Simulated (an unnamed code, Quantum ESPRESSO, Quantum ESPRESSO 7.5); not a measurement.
## Al(111), 3 layers, 2×2 cell, Na on a top site: simulated STM images

Wanted: constant-height and constant-current maps of Al(111), 3 layers, 2×2 cell, Na on a top site.

Main program and level: Quantum ESPRESSO 7.5; plane-wave DFT, PBE, GBRV ultrasoft pseudopotentials (geometry and cross-check by the unnamed code with PAW datasets; geometry under PBE).

## 1. Starting point

The cell holds 13 atoms: 12 Al and 1 Na. Cell: a = 5.728 Å, b = 5.728 Å, c = 21.677 Å, α = 90.0°, β = 90.0°, γ = 60.0°. It derives from Al. Vacuum lies along c.

## 2. Relaxation with the unnamed code

A relaxation in the unnamed code fixes the structure of this slab for the runs on it.

Input file input.yaml:

```yaml
crystal:
  lattice:
    - [5.7275649276, 0.0, 0.0]
    - [2.8637824638, 4.9602167291, 0.0]
    - [0.0, 0.0, 21.6765371804]
  atoms:
    - { symbol: Al, position: [0.1666666666, 0.1666666666, 0.3459962234] }
    - { symbol: Al, position: [0.1666666666, 0.6666666666, 0.3459962234] }
    - { symbol: Al, position: [0.6666666666, 0.1666666666, 0.3459962234] }
    - { symbol: Al, position: [0.6666666666, 0.6666666666, 0.3459962234] }
    - { symbol: Al, position: [0.3333333334, 0.3333333334, 0.4538671702] }
    - { symbol: Al, position: [0.3333333334, 0.8333333333, 0.4538671702] }
    - { symbol: Al, position: [0.8333333334, 0.3333333334, 0.4538671702] }
    - { symbol: Al, position: [0.8333333334, 0.8333333333, 0.4538671702] }
    - { symbol: Al, position: [0.0, 0.0, 0.5617381171] }
    - { symbol: Al, position: [0.0, 0.5, 0.5617381171] }
    - { symbol: Al, position: [0.5, 0.0, 0.5617381171] }
    - { symbol: Al, position: [0.5, 0.5, 0.5617381171] }
    - { symbol: Na, position: [0.0, 0.0, 0.6941393385] }
kpoints:
  mp_grid: { grid: [6, 6, 1] }
hamiltonian:
  xc: pbe
scf:
  occupations: { method: fermi_dirac, width: 0.05 }
  convergence: { dr2_threshold: 1.0e-08 }
relax:
  f_tol: 0.02
  constraints: [{ sites: [0, 1, 2, 3] }]
output:
  write_potential: true
  write_density: true
  volumetric_format: npy
```

Started as:

```
> dft run input.yaml --threads 4 --pin off --max-ram 8192MiB --backend cpu --events-out ev --progress --plain --runs-dir out
```

Numbers of over 12 decimals in the logs are rounded to 6 here.

What it wrote:

```text
Engine: dft, aarch64-unknown-linux-gnu
Pseudopotentials: kind: paw
Pseudopotential: Al, paw, valence charge 3, recommended cutoff 420 eV (normal), Al.paw
Pseudopotential: Na, paw, valence charge 9, recommended cutoff 420 eV (normal), Na.paw
Functional definition: PBE
  parameter kappa = 0.804
  parameter beta = 0.066725
  exchange = pbe_x(kappa = kappa, mu = beta*pi^2/3)
  correlation = pbe_c(beta = beta)
Crystal: 13 atoms, lattice volume = 615.830 Å³
Basis set: ecut = 420 eV, 12061 PW (Γ), exchange–correlation on 80×80×300 points (8 copies of the dense FFT grid, shifted against one another)
Bands: 36, of which v1, the nominal top of the filled ones, is band 23 counted from 1 (22 counted from 0)
Symmetry: 6 space group operations
Space group: P3m1 (ITA 156), of the structure as read, at distance tolerance 8.5e-5 Å
k-points: 7 of 36 (time reversal used)
Non-local potential: Al, projectors of the file, l = 0: 2, l = 1: 2, l = 2: 1
Non-local potential: Na, projectors of the file, l = 0: 3, l = 1: 2, l = 2: 1
PAW form: soft (Blöchl's): semilocal exchange-correlation on the pseudo side does not see the compensation charge
PAW one-centre angular grid: Al, 110 points (default); XC on 64 Gauss nodes
PAW one-centre angular grid: Na, 110 points (default); XC on 64 Gauss nodes
Initial density: superposition of atomic densities (neutral atoms: chi_scale 0, normalization atom), corrected by the library's trained network
Initial wavefunctions: pseudopotential atomic-orbital guess
Functional: x = pbe(κ = 0.804, μ = 0.219515), c = pbe(β = 0.066725)
SCF iter   1: F=—  HF=-7933.908323 eV  |F-HF|=—  |Δ(HF+E_count)|=         —  Δρ=5.85e-3  dr2=7.16e0  ethr=1.77e-3  ⟨swp⟩=18.4  Hψ=2070  notcnv=0  defer=6
preconditioner: auto → LDOS  [metal: Δε(μ)=0.014 eV  Ē_g=5.788 eV  σ=0.050 eV  W_gap=0.07  n_scr=66 (ndim 8)  ℏωp=9.1 eV  f_vac=0.491  D(μ)=9.35/eV (n_scr^D=52)  β→1.0]
SCF iter   2: F=—  HF=-7933.538750 eV  |F-HF|=—  |Δ(HF+E_count)|=   3.70e-1  Δρ=2.40e-3  dr2=4.70e-1  ethr=1.77e-3  ⟨swp⟩=3.0  Hψ=402  notcnv=0  defer=22
SCF iter   3: F=—  HF=-7933.507842 eV  |F-HF|=—  |Δ(HF+E_count)|=   3.09e-2  Δρ=1.14e-3  dr2=7.40e-2  ethr=1.05e-3  ⟨swp⟩=2.1  Hψ=304  notcnv=0  defer=23
SCF iter   4: F=—  HF=-7933.506329 eV  |F-HF|=—  |Δ(HF+E_count)|=   1.51e-3  Δρ=2.10e-4  dr2=2.25e-3  ethr=1.64e-4  ⟨swp⟩=2.7  Hψ=321  notcnv=0  defer=23
SCF iter   5: F=—  HF=-7933.506763 eV  |F-HF|=—  |Δ(HF+E_count)|=   4.34e-4  Δρ=6.34e-5  dr2=1.74e-4  ethr=5.00e-6  ⟨swp⟩=2.4  Hψ=364  notcnv=0  defer=23
SCF iter   6: F=—  HF=-7933.506833 eV  |F-HF|=—  |Δ(HF+E_count)|=   7.02e-5  Δρ=2.87e-5  dr2=2.58e-5  ethr=3.87e-7  ⟨swp⟩=2.1  Hψ=335  notcnv=0  defer=23
SCF iter   7: F=—  HF=-7933.506900 eV  |F-HF|=—  |Δ(HF+E_count)|=   6.71e-5  Δρ=1.77e-5  dr2=2.01e-6  ethr=5.74e-8  ⟨swp⟩=2.3  Hψ=389  notcnv=0  defer=23
SCF iter   8: F=—  HF=-7933.506914 eV  |F-HF|=—  |Δ(HF+E_count)|=   1.32e-5  Δρ=5.71e-6  dr2=2.28e-7  ethr=4.46e-9  ⟨swp⟩=2.4  Hψ=424  notcnv=0  defer=23
SCF iter   9: F=—  HF=-7933.506914 eV  |F-HF|=—  |Δ(HF+E_count)|=   2.18e-8  Δρ=1.21e-6  dr2=2.06e-8  ethr=5.06e-10  ⟨swp⟩=2.0  Hψ=383  notcnv=0  defer=23
SCF iter  10: F=-7933.506914 eV  HF=-7933.506914 eV  |F-HF|=8.81e-9  |Δ(HF+E_count)|=   3.58e-8  Δρ=4.55e-7  dr2=4.24e-9  ethr=2.22e-11  ⟨swp⟩=10.4  Hψ=1490  notcnv=0
SCF 1 converged in 10 iterations: F = -7933.506914 eV  dr2 = 4.24e-9
  greatest PAW one-centre occupation: 0.999 electrons in one spin orbital (limit 2), on the Na atom at site 12 (counted from 0), in its partial waves of l = 0
relax step   1: F+E_penalty+E_count = -7933.50691368 eV  Δ(F+E_penalty+E_count) = +0.000e0 eV  max|allowed force component| = 3.680e-1 eV/Å  Δτ_max = 0.0000 Å  (10 SCF iters, accepted)
Initial density: handed on by an earlier stage of this run
Initial wavefunctions: those handed on with the density
iter 1 solved again at ethr=4.09e-4 eV; its pass at ethr=3.10e-3 eV (dr2=1.84e-1 eV) is discarded
SCF iter   1: F=—  HF=-7933.552411 eV  |F-HF|=—  |Δ(HF+E_count)|=         —  Δρ=1.60e-3  dr2=1.58e-1  ethr=4.09e-4  ⟨swp⟩=1.3  Hψ=1062  notcnv=0  defer=23
preconditioner: auto → LDOS  [metal: Δε(μ)=0.080 eV  Ē_g=5.957 eV  σ=0.050 eV  W_gap=0.36  n_scr=66 (ndim 8)  ℏωp=9.1 eV  f_vac=0.485  D(μ)=7.18/eV (n_scr^D=40)  β→1.0]
SCF iter   2: F=—  HF=-7933.538773 eV  |F-HF|=—  |Δ(HF+E_count)|=   1.36e-2  Δρ=5.00e-4  dr2=6.41e-3  ethr=3.52e-4  ⟨swp⟩=2.0  Hψ=280  notcnv=0  defer=23
SCF iter   3: F=—  HF=-7933.539219 eV  |F-HF|=—  |Δ(HF+E_count)|=   4.46e-4  Δρ=2.26e-4  dr2=1.63e-3  ethr=1.42e-5  ⟨swp⟩=2.0  Hψ=408  notcnv=0  defer=24
SCF iter   4: F=—  HF=-7933.539078 eV  |F-HF|=—  |Δ(HF+E_count)|=   1.41e-4  Δρ=6.77e-5  dr2=2.02e-4  ethr=3.61e-6  ⟨swp⟩=2.1  Hψ=346  notcnv=0  defer=24
SCF iter   5: F=—  HF=-7933.539103 eV  |F-HF|=—  |Δ(HF+E_count)|=   2.58e-5  Δρ=3.44e-5  dr2=6.29e-5  ethr=4.50e-7  ⟨swp⟩=2.4  Hψ=375  notcnv=0  defer=24
SCF iter   6: F=—  HF=-7933.539250 eV  |F-HF|=—  |Δ(HF+E_count)|=   1.46e-4  Δρ=1.08e-5  dr2=4.02e-6  ethr=1.40e-7  ⟨swp⟩=2.4  Hψ=343  notcnv=0  defer=24
SCF iter   7: F=—  HF=-7933.539262 eV  |F-HF|=—  |Δ(HF+E_count)|=   1.22e-5  Δρ=4.08e-6  dr2=5.59e-7  ethr=8.94e-9  ⟨swp⟩=2.6  Hψ=394  notcnv=0  defer=24
SCF iter   8: F=—  HF=-7933.539262 eV  |F-HF|=—  |Δ(HF+E_count)|=   3.49e-7  Δρ=1.78e-6  dr2=9.26e-8  ethr=1.24e-9  ⟨swp⟩=2.6  Hψ=351  notcnv=0  defer=24
SCF iter   9: F=-7933.539262 eV  HF=-7933.539262 eV  |F-HF|=1.07e-8  |Δ(HF+E_count)|=   2.97e-8  Δρ=4.93e-7  dr2=6.62e-9  ethr=2.22e-11  ⟨swp⟩=8.0  Hψ=1658  notcnv=0
SCF 2 converged in 9 iterations: F = -7933.539262 eV  dr2 = 6.62e-9
relax step   2: F+E_penalty+E_count = -7933.53926248 eV  Δ(F+E_penalty+E_count) = -3.235e-2 eV  max|allowed force component| = 5.373e-2 eV/Å  Δτ_max = 0.1772 Å  (9 SCF iters, accepted)
SCF iter   1: F=—  HF=-7933.543094 eV  |F-HF|=—  |Δ(HF+E_count)|=         —  Δρ=4.37e-4  dr2=1.11e-2  ethr=1.87e-4  ⟨swp⟩=3.0  Hψ=622  notcnv=0  defer=24
preconditioner: auto → LDOS  [metal: Δε(μ)=0.055 eV  Ē_g=5.906 eV  σ=0.050 eV  W_gap=0.25  n_scr=66 (ndim 8)  ℏωp=9.1 eV  f_vac=0.482  D(μ)=8.68/eV (n_scr^D=52)  β→1.0]
SCF iter   2: F=—  HF=-7933.541941 eV  |F-HF|=—  |Δ(HF+E_count)|=   1.15e-3  Δρ=2.01e-4  dr2=2.24e-3  ethr=2.48e-5  ⟨swp⟩=1.6  Hψ=312  notcnv=0  defer=24
SCF iter   3: F=—  HF=-7933.541919 eV  |F-HF|=—  |Δ(HF+E_count)|=   2.22e-5  Δρ=8.79e-5  dr2=2.71e-4  ethr=4.97e-6  ⟨swp⟩=2.4  Hψ=345  notcnv=0  defer=24
SCF iter   4: F=—  HF=-7933.541883 eV  |F-HF|=—  |Δ(HF+E_count)|=   3.59e-5  Δρ=1.90e-5  dr2=1.95e-5  ethr=6.01e-7  ⟨swp⟩=2.0  Hψ=347  notcnv=0  defer=24
SCF iter   5: F=—  HF=-7933.541936 eV  |F-HF|=—  |Δ(HF+E_count)|=   5.32e-5  Δρ=5.35e-6  dr2=1.16e-6  ethr=4.34e-8  ⟨swp⟩=2.3  Hψ=347  notcnv=0  defer=24
SCF iter   6: F=—  HF=-7933.541949 eV  |F-HF|=—  |Δ(HF+E_count)|=   1.30e-5  Δρ=2.18e-6  dr2=2.22e-7  ethr=2.57e-9  ⟨swp⟩=2.3  Hψ=342  notcnv=0  defer=24
SCF iter   7: F=—  HF=-7933.541949 eV  |F-HF|=—  |Δ(HF+E_count)|=   7.38e-8  Δρ=1.21e-6  dr2=2.60e-8  ethr=4.94e-10  ⟨swp⟩=3.3  Hψ=411  notcnv=0  defer=24
SCF iter   8: F=-7933.541949 eV  HF=-7933.541949 eV  |F-HF|=4.20e-9  |Δ(HF+E_count)|=   8.01e-9  Δρ=3.36e-7  dr2=1.88e-9  ethr=2.22e-11  ⟨swp⟩=10.3  Hψ=1491  notcnv=0
SCF 3 converged in 8 iterations: F = -7933.541949 eV  dr2 = 1.88e-9
relax step   3: F+E_penalty+E_count = -7933.54194941 eV  Δ(F+E_penalty+E_count) = -2.687e-3 eV  max|allowed force component| = 2.400e-2 eV/Å  Δτ_max = 0.0323 Å  (8 SCF iters, accepted)
SCF iter   1: F=—  HF=-7933.542033 eV  |F-HF|=—  |Δ(HF+E_count)|=         —  Δρ=5.25e-5  dr2=2.08e-4  ethr=4.78e-6  ⟨swp⟩=2.0  Hψ=528  notcnv=0  defer=24
preconditioner: auto → LDOS  [metal: Δε(μ)=0.068 eV  Ē_g=5.925 eV  σ=0.050 eV  W_gap=0.30  n_scr=66 (ndim 8)  ℏωp=9.1 eV  f_vac=0.483  D(μ)=8.41/eV (n_scr^D=52)  β→1.0]
SCF iter   2: F=—  HF=-7933.542015 eV  |F-HF|=—  |Δ(HF+E_count)|=   1.76e-5  Δρ=2.48e-5  dr2=2.23e-5  ethr=4.63e-7  ⟨swp⟩=1.0  Hψ=308  notcnv=0  defer=24
SCF iter   3: F=—  HF=-7933.542075 eV  |F-HF|=—  |Δ(HF+E_count)|=   5.99e-5  Δρ=1.18e-5  dr2=4.57e-6  ethr=4.96e-8  ⟨swp⟩=2.1  Hψ=363  notcnv=0  defer=24
SCF iter   4: F=—  HF=-7933.542082 eV  |F-HF|=—  |Δ(HF+E_count)|=   6.67e-6  Δρ=2.20e-6  dr2=1.77e-7  ethr=1.02e-8  ⟨swp⟩=2.0  Hψ=309  notcnv=0  defer=24
SCF iter   5: F=—  HF=-7933.542082 eV  |F-HF|=—  |Δ(HF+E_count)|=   2.82e-8  Δρ=7.27e-7  dr2=2.17e-8  ethr=3.94e-10  ⟨swp⟩=2.0  Hψ=355  notcnv=0  defer=24
SCF iter   6: F=-7933.542082 eV  HF=-7933.542082 eV  |F-HF|=9.19e-9  |Δ(HF+E_count)|=   5.01e-9  Δρ=3.93e-7  dr2=5.41e-9  ethr=2.22e-11  ⟨swp⟩=10.1  Hψ=1478  notcnv=0
SCF 4 converged in 6 iterations: F = -7933.542082 eV  dr2 = 5.41e-9
relax step   4: F+E_penalty+E_count = -7933.54208203 eV  Δ(F+E_penalty+E_count) = -1.326e-4 eV  max|allowed force component| = 1.684e-2 eV/Å  Δτ_max = 0.0064 Å  (6 SCF iters, accepted)
NSCF: frozen V_eff on 7 k-points
the band table was solved once a step of the walk had ended and its energy, with any forces and stress, was formed, with the checks that follow a solve (1919 applications of the Hamiltonian). They found nothing against the state; the energy, forces and stress were not computed again (output.eigenvalues in the input reference)
WARN: The output density's exchange-correlation potential varies sharply where the density is thin. Do not read a vacuum level from v_tot or v_xc, or from such a field of the output density. On a cell that repeats whose density bears no net charge and no dipole along the vacuum's axis use v_es (v_loc + v_h of the components); under efield.dipole_correction with no amplitude use v_es + v_field, which holds any externa [...]
SCF converged after 6 iterations
Free energy (F): -7933.542082 eV
Harris-Foulkes:  -7933.542082 eV  (|F-HF|=9.19e-9)
Internal energy: -7933.473951 eV  (E = F + TS)
E sigma→0 (E₀):  -7933.508016 eV
Entropy (-TS):   -0.068131 eV (-5.241 meV/atom)
Fermi energy:    0.772553 eV
--- Per-component energies (eV) ---
  E_band       = -374.323589
  E_kinetic    = 379.948012
  E_local      = -9186.454665  (includes V_loc(G=0)·N_el)
  E_nonlocal   = 240.919752
  E_hartree    = 4330.523890
  E_xc         = -507.247986
  E_vxc        = -386.088747  (∫ρ·V_xc dr)
  E_paw        = -5870.880477  (= ΣΔE_a)
  E_vpaw       = -83.700592  (= ΣTr[D̂ρ^β])
  E_aug_tail   = -0.000057  (compensation charges beyond the density's cutoff)
  E_ewald      = 2679.717580
  E_smearing   = -0.068131  (= −TS)
  E_closure    = -0.000000  (closes the sum)
  Σ components = -7933.542082   (vs F -7933.542082, Δ=0.00e0)
--- Forces (eV/Å), atoms counted from 1 ---
  atom   1  Al     0.03385074     0.01954373     0.02800159
  atom   2  Al     0.00000000    -0.03908746     0.02800159
  atom   3  Al    -0.03385074     0.01954373     0.02800159
  atom   4  Al     0.00000000    -0.00000000    -0.08216929
  atom   5  Al    -0.00000000     0.00000000    -0.00024337
  atom   6  Al    -0.00068721     0.00039676     0.00066553
  atom   7  Al    -0.00000000    -0.00079352     0.00066553
  atom   8  Al     0.00068721     0.00039676     0.00066553
  atom   9  Al     0.00000000     0.00000000     0.01531580
  atom  10  Al    -0.00053587     0.00030938    -0.00069025
  atom  11  Al     0.00000000    -0.00061877    -0.00069025
  atom  12  Al     0.00053587     0.00030938    -0.00069025
  atom  13  Na    -0.00000000    -0.00000000    -0.01683692
  max |Σ_I F_I| component: 3.17e-6 eV/Å
--- Band table (eV; the first three rows and the last of 7) ---
  k-point 0: bands = [... 19 lower, -1.9252, 0.2247, 0.3123, 0.3331, 0.3331, 0.5415, 0.5605, 0.5605, ... 9 higher]
  k-point 1: bands = [... 19 lower, -1.1077, -0.3044, -0.2811, -0.0591, 0.4460, 1.4472, 1.4954, 1.5037, ... 9 higher]
  k-point 2: bands = [... 19 lower, -0.0042, 0.3920, 0.3958, 0.6723, 0.9297, 1.8349, 1.8775, 2.1928, ... 9 higher]
  k-point 6: bands = [... 19 lower, -0.5209, -0.0802, -0.0672, 1.8909, 2.2506, 2.2687, 2.3109, 2.3830, ... 9 higher]
--- Relaxed structure (4 steps of the walk, 4 accepted, 0 SCFs on fresh bases) ---
  F+E_penalty+E_count = -7933.54208203 eV   max|allowed force component| = 1.684e-2 eV/Å
  atoms:
    - { symbol: Al, position: [0.166667, 0.166667, 0.345996] }
    - { symbol: Al, position: [0.166667, 0.666667, 0.345996] }
    - { symbol: Al, position: [0.666667, 0.166667, 0.345996] }
    - { symbol: Al, position: [0.666667, 0.666667, 0.345996] }
    - { symbol: Al, position: [0.333333, 0.333333, 0.453927] }
    - { symbol: Al, position: [0.336970, 0.831515, 0.452557] }
    - { symbol: Al, position: [0.831515, 0.336970, 0.452557] }
    - { symbol: Al, position: [0.831515, 0.831515, 0.452557] }
    - { symbol: Al, position: [0.0, -3.416070844950771e-17, 0.553428] }
    - { symbol: Al, position: [-0.000636314, 0.500318, 0.561732] }
    - { symbol: Al, position: [0.500318, -0.000636314, 0.561732] }
    - { symbol: Al, position: [0.500318, 0.500318, 0.561732] }
    - { symbol: Na, position: [0.0, -3.416070844950771e-17, 0.685565] }
```

Run time: 12 s. Hardware: 4 threads of Arm Neoverse V2, shared host; peak memory 0.86 GiB; 45 s of CPU time.

Step by step:

| step | energy less that of the first step (eV) | largest force component (eV/Å) |
| --- | --- | --- |
| 1 | 0.0000 | 0.3680 |
| 2 | -0.0323 | 0.0537 |
| 3 | -0.0350 | 0.0240 |
| 4 | -0.0352 | 0.0168 |

The atoms that moved most (Å):

| atom | dx | dy | dz | length |
| --- | --- | --- | --- | --- |
| Na13 | 0.000 | 0.000 | -0.186 | 0.186 |
| Al9 | 0.000 | 0.000 | -0.180 | 0.180 |
| Al8 | -0.016 | -0.009 | -0.028 | 0.034 |
| Al7 | 0.000 | 0.018 | -0.028 | 0.034 |
| Al6 | 0.016 | -0.009 | -0.028 | 0.034 |

The relaxation lowers the energy by 3 meV an atom. Held were the atoms numbered 1, 2, 3 and 4; the forces quoted are those on the free ones.

This step gave:

```
free energy             : -7933.5421 eV
energy at zero smearing : -7933.5080 eV
smearing term TS        : 0.06813 eV
Fermi energy            : 0.7726 eV
symmetry operations     : 6
```

[end of part 1 of 5]

[Logs are printed without paths, hosts, clocks, repeated set-up lines and the standing remarks that a program may print on its own settings, such as how far it seeks lower states.]

[Hosts, paths, dates, database ids (printed as entryN), source tags and the programs' standing remarks are cut or masked in the printed files.]

[Maps of the electrostatic potential energy from the unnamed code leave out the sawtooth potential of an applied field or a dipole correction, so their vacuum need not be flat; planar profiles and work functions include it.]
